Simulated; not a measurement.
# The self-interstitial C_i (6-fold void) in SiC (F-43m) at charge +1, part 2 of 2

Wanted: the geometry of C_i (6-fold void) at charge +1 in SiC (F-43m), and the states that it brings. We take a cell of 54 host atoms with 1 C put in.

Plane-wave PAW DFT, r2SCAN; relaxation and single points of a defect supercell at fixed charge in a uniform background.

So far. Step 2 (Relaxing the atoms, r2SCAN): Among the atoms that came to bonding distance: C6–C55 1.52 Å (from 1.81); C24–C55 1.63 Å (from 1.81).

**3. Single point on the relaxed structure**

Level of this step: plane-wave PAW DFT, r2SCAN; single point of a charged defect supercell on the structure relaxed with r2SCAN; PAW set soft_1.

This run also reports how far each state near the gap is spread, and the spin density at the nuclei.

File qp1_M1.point/input.yaml:

```yaml
crystal:
  checkpoint: "../qp1_M1.relax.run"
  host: checkpoint
total_charge: 1
basis:
  ecutwfc: 500
  xc_grid: 2
hamiltonian:
  xc: r2scan
  pseudopotentials: { kind: paw, paw: { folder: soft_1 } }
kpoints:
  mp_grid: { grid: [2, 2, 2], shift: [0.5, 0.5, 0.5] }
magnetization:
  spin_polarized: true
  initial_magnetization: 1
  spin_locking: { lock_magnetization: hard }
scf:
  occupations: { method: fixed }
  max_iter: 60
output:
  forces: true
  eigenvalues: true
  charged_corrections:
    epsilon: 7.06
    static_epsilon: 10.43
    defect_position: [0.208333, 0.208333, 0.708333]
  eigenstates: { localisation: true }
  populations: true
  efg: {}
checkpoint:
  read: "../qp1_M1.relax.run"
  write: "../qp1_M1.point.run"
  compress: false
  write_wavefunctions: false
  write_every: 100000
```

Launch:

```bash
$ dft run input.yaml --threads 4 --pin off --max-ram 7536MiB --backend cpu --events-out ev --progress --plain --runs-dir out
```

Numbers of over 12 decimals in the logs are rounded to 6 here.

Output:

```text
[...]
crystal.checkpoint: the structure is that of <dir>, a `relax` run, at its step 19: its result, under r2scan at a charge of 1 e; 55 atoms read, 0 with a starting moment; crystal.structure_sha256 for this input is
[...]
Crystal: 55 atoms, lattice volume = 558.142 Å³
Basis set: ecut = 500 eV, 14163 PW (Γ), exchange–correlation on 144×144×144 points (8 copies of the dense FFT grid, shifted against one another)
Bands: 165, of which v1, the nominal top of the filled ones, is band 110 counted from 1 (109 counted from 0)
Symmetry: 1 space group operations
[...]
k-points: 4 of 8 (time reversal used)
[...]
Stability of the state it starts from, as read at its close in the collinear treatment: not read, because the mixer in use, unlike msr1, does not test its closes by its own steps (another_mixer); its run was given moments
Starting moments: Σ|m| = 1 μB on 55 of 55 sites; this step starts from the density that it was given
[...]
SCF iter   1: F=—  HF=-24320.437714 eV  |F-HF|=—  |Δ(HF+E_count)|=         —  Δρ=6.36e-7 (↑6.36e-7 ↓6.29e-7)  dr2=6.28e-9  dr2_τ=2.83e-11  dr2_m=1.84e-11  M=1.000 μB ∫|m|=1.175 μB  β_m=1.20  ethr=9.07e-12  ⟨swp⟩=3.5  Hψ=3091  notcnv=0
[...]
SCF iter   2: F=-24320.437714 eV  HF=-24320.437714 eV  |F-HF|=2.75e-9  |Δ(HF+E_count)|=   2.04e-9  Δρ=4.92e-7 (↑4.92e-7 ↓4.92e-7)  dr2=3.82e-9  dr2_τ=1.66e-11  dr2_m=3.01e-12  M=1.000 μB ∫|m|=1.175 μB  ethr=2.87e-12  ⟨swp⟩=2.0  Hψ=2228  notcnv=0
SCF 1 converged in 2 iterations: F = -24320.437714 eV  dr2 = 3.82e-9
[...]
this state was not tested for a lower state beside it, because the mixer in use, unlike msr1, does not test its closes by its own steps (another_mixer; see scf.mixing.algorithm and scf.lower_state_search)
SCF converged after 2 iterations
Magnetization: 1.0000 μB (110.0000 up, 109.0000 down)
Absolute magnetization: 1.1776 μB (∫|ρ↑−ρ↓|, with the PAW one-centre terms)
[...]
Per-site moments (μB) at R_I (Å): [(0.00361258, 0.763573), (0.00266664, 0.772511), (0.000777727, 0.773256), [... 52 left out ...]
Free energy (F): -24320.437714 eV
[...]
Internal energy: -24320.437714 eV  (E = F + TS)
E sigma→0 (E₀):  -24320.437714 eV
Fermi energy:    10.226570 (↑ 10.226570, ↓ 9.814581) eV
[...]
--- Forces (eV/Å), atoms counted from 1 ---
  atom   1  Si     0.00168261     0.00261821    -0.00045670
  atom   2  C     -0.00064257    -0.00119194     0.00031007
  [... 3 atoms left out ...]
  atom   6  C     -0.00055978    -0.00159338    -0.00014515
  [... 3 atoms left out ...]
  atom  10  C      0.00011069    -0.00229493     0.00127498
  atom  11  Si    -0.00053714    -0.00074389    -0.00041118
  atom  12  C      0.00343014    -0.00206533     0.00359655
  [... 10 atoms left out ...]
  atom  23  Si     0.00712628    -0.00553897     0.00019147
  atom  24  C     -0.00089744     0.00013335     0.00056644
  [... 2 atoms left out ...]
  atom  27  Si    -0.00134939     0.00032629    -0.00000769
  atom  28  C      0.00134345    -0.00089488     0.00140170
  atom  29  Si     0.00141308     0.00165543    -0.00260625
  [... 25 atoms left out ...]
  atom  55  C     -0.01108522     0.00632484    -0.00494289
  max |Σ_I F_I| component: 5.96e-3 eV/Å
--- PAW observables at the nuclei: V_zz in 10²¹ V/m², potentials from the cell's mean, atoms counted from 1 ---
  [... 10 lines on atoms farther from the defect left out ...]
  atom   6  C  V_zz =    -2.213204   η = 0.7017   by run symmetry: allowed
            electrostatic potential = -417.435659 V   contact ρ = 866.025739 e/Å³   contact ρ_s (e/Å³): all electrons +0.096041, valence +0.221768
  [... 6 lines on atoms farther from the defect left out ...]
  atom  10  C  V_zz =    +0.283142   η = 0.5769   by run symmetry: allowed
[...]
atom  11  Si V_zz =    +3.805379   η = 0.2756   by run symmetry: allowed
[...]
atom  12  C  V_zz =    +0.271581   η = 0.4812   by run symmetry: allowed
[...]
atom  23  Si V_zz =   +10.039992   η = 0.8380   by run symmetry: allowed
[...]
atom  24  C  V_zz =    -2.546646   η = 0.9771   by run symmetry: allowed
[...]
atom  27  Si V_zz =    +1.458414   η = 0.2705   by run symmetry: allowed
[...]
atom  28  C  V_zz =    +0.189494   η = 0.7919   by run symmetry: allowed
[...]
atom  29  Si V_zz =    +3.610731   η = 0.4281   by run symmetry: allowed
[...]
atom  55  C  V_zz =    +3.898542   η = 0.5550   by run symmetry: allowed
[...]
--- Charged-cell corrections in eV (Makov–Payne, q = +1.000 e, ε = 7.060 of the electrons, 10.430 with the ions) ---
[...]
E_corr1          = +0.357746  (monopole, q²α_M/2εL)
  F Makov-Payne    = n/a  (the rows are of the electrons' constant alone; dft place-levels tells what screens the charge)
[...]
--- Band table (eV; the first three rows and the last of 8) ---
[...]
[... further k-points left out ...]
--- Löwdin populations: 55 sites ---
  site symbol       q [e]    m [muB]
     0     Si      2.9313     0.0021
     1      C      4.9662     0.0055
  [... 3 atoms left out ...]
     5      C      4.6469     0.1738
  [... 3 atoms left out ...]
     9      C      4.9647    -0.0016
    10     Si      2.8594     0.0021
    11      C      4.9543     0.0483
  [... 10 atoms left out ...]
    22     Si      2.7714     0.0160
    23      C      4.7080     0.0494
  [... 2 atoms left out ...]
    26     Si      2.9034     0.0016
    27      C      4.9650    -0.0015
    28     Si      2.8715    -0.0024
  [... 25 atoms left out ...]
    54      C      4.4270     0.4220
  spilling = 0.010484 (of n_electrons = 219.000000)
```

Elapsed: 43 s, on 4 threads of Intel Xeon Platinum 8259CL at 2.50GHz (Skylake/Cascade Lake), shared host; peak memory 2.8 GiB.

From eigenstates.tsv, first k-point; energies on the run's zero. The participation number counts the atoms that a state is spread over, of 55; bands count from 0.

```csv
spin,band,energy (eV),occupation,participation,largest share on,share
down,103,8.738,1.00,36.1,C44,0.05
down,104,8.781,1.00,40.4,C10,0.04
down,105,8.883,1.00,41.1,C50,0.04
down,106,9.213,1.00,29.7,C55,0.11
down,107,9.396,1.00,39.6,C8,0.04
down,108,9.555,1.00,18.2,C55,0.17
down,109,10.718,0.00,10.6,C55,0.22
down,110,12.013,0.00,27.3,Si23,0.12
down,111,12.375,0.00,49.2,Si41,0.04
down,112,12.602,0.00,47.8,Si31,0.04
down,113,12.890,0.00,45.5,Si23,0.06
up,104,8.759,1.00,40.8,C44,0.04
up,105,8.856,1.00,40.3,C44,0.04
up,106,9.123,1.00,21.7,C55,0.16
up,107,9.352,1.00,38.9,C46,0.04
up,108,9.457,1.00,32.6,C55,0.09
up,109,9.886,1.00,11.3,C55,0.20
up,110,11.877,0.00,23.9,Si23,0.15
up,111,12.352,0.00,49.1,Si41,0.04
up,112,12.586,0.00,47.8,Si31,0.04
up,113,12.845,0.00,45.5,Si23,0.05
up,114,13.033,0.00,49.1,C24,0.03
```

Under r2SCAN at the first k-point of a 2×2×2 shifted mesh, the highest filled state is spin up, spread over 11 of 55 atoms, and the lowest empty one, 0.83 eV above it, is spin down, spread over 11 of 55 atoms.

Valence electrons by atom (Löwdin), nearest atoms first, with the excess over far atoms of the same element, which can also hold differences between inequivalent host sites (the log counts sites from 0):

```csv
atom,distance from the centre (Å),electrons,excess
C55,0.49,4.427,-0.535
C24,1.67,4.708,-0.254
C6,1.75,4.647,-0.315
Si29,1.79,2.872,-0.058
Si11,1.81,2.859,-0.070
C12,1.97,4.954,-0.008
Si23,2.21,2.771,-0.158
Si27,2.80,2.903,-0.026
```

The largest moments in the atoms' spheres: C55 0.21, C6 0.07, C12 0.03, C48 0.02, C22 0.02, C24 0.02 μB.

Contact couplings A = (2/3) μ0 ge μB gN μN ρs / (2S h), for each element's most abundant magnetic isotope:

```csv
atom,isotope,distance from the centre (Å),contact spin density (e/Å³),A (MHz)
C55,13C,0.49,0.911,151.8
Si23,29Si,2.21,0.434,-57.2
Si5,29Si,3.53,0.318,-41.8
C12,13C,1.97,0.180,29.9
C48,13C,3.57,0.152,25.4
Si17,29Si,3.67,0.146,-19.2
Si41,29Si,3.54,0.124,-16.3
C6,13C,1.75,0.0960,16.0
C30,13C,3.55,0.0799,13.3
Si29,29Si,1.79,0.0994,-13.1
```

**4. What came out**

* charge: +1
* total moment: 1.00 μB, locked in the input
* energy gained in the first finished relaxation of this state as set up: 4.36 eV, from the start as set up
* largest displacement from the places given at the start: 0.49 Å
* neighbours of C55: C 1.52, C 1.63, Si 1.74, Si 2.00, Si 2.14, C 2.45 Å
* highest filled state at the first k-point: spin up, spread over 11 of 55 atoms
* lowest empty state at the first k-point: 0.83 eV above it, spin down, spread over 11 of 55 atoms
* largest contact hyperfine coupling: 152 MHz (13C, C55)

What this shows: At charge +1 the cell relaxes by 4.36 eV from its start (a figure that depends in part on that start) in its first finished relaxation; after the last one (r2SCAN) atoms stand up to 0.49 Å from the places given at the start; at the first k-point the highest filled state is spread over 11 of 55 atoms and the lowest empty one lies 0.83 eV above it. The energy fell by 4.355 eV from the randomly displaced start; against the sites as typed, C55 ends farthest off, by 0.49 Å, once the mean shift is taken out. Limits: r2SCAN makes the gap too small and tends to spread out bound carriers.

[Logs are printed without paths, hosts, clocks, repeated set-up lines and the standing remarks that a program may print on its own settings, such as how far it seeks lower states.]

[Hosts, paths, dates, database ids (printed as entryN), source tags and the programs' standing remarks are cut or masked in the printed files.]

[A defect's name tells the site on which it was built; relaxed atoms can leave that site.]

[For some hosts the program warned that the k-mesh of the response run may be too coarse for force constants and the static dielectric constant; such warnings are not shown here.]
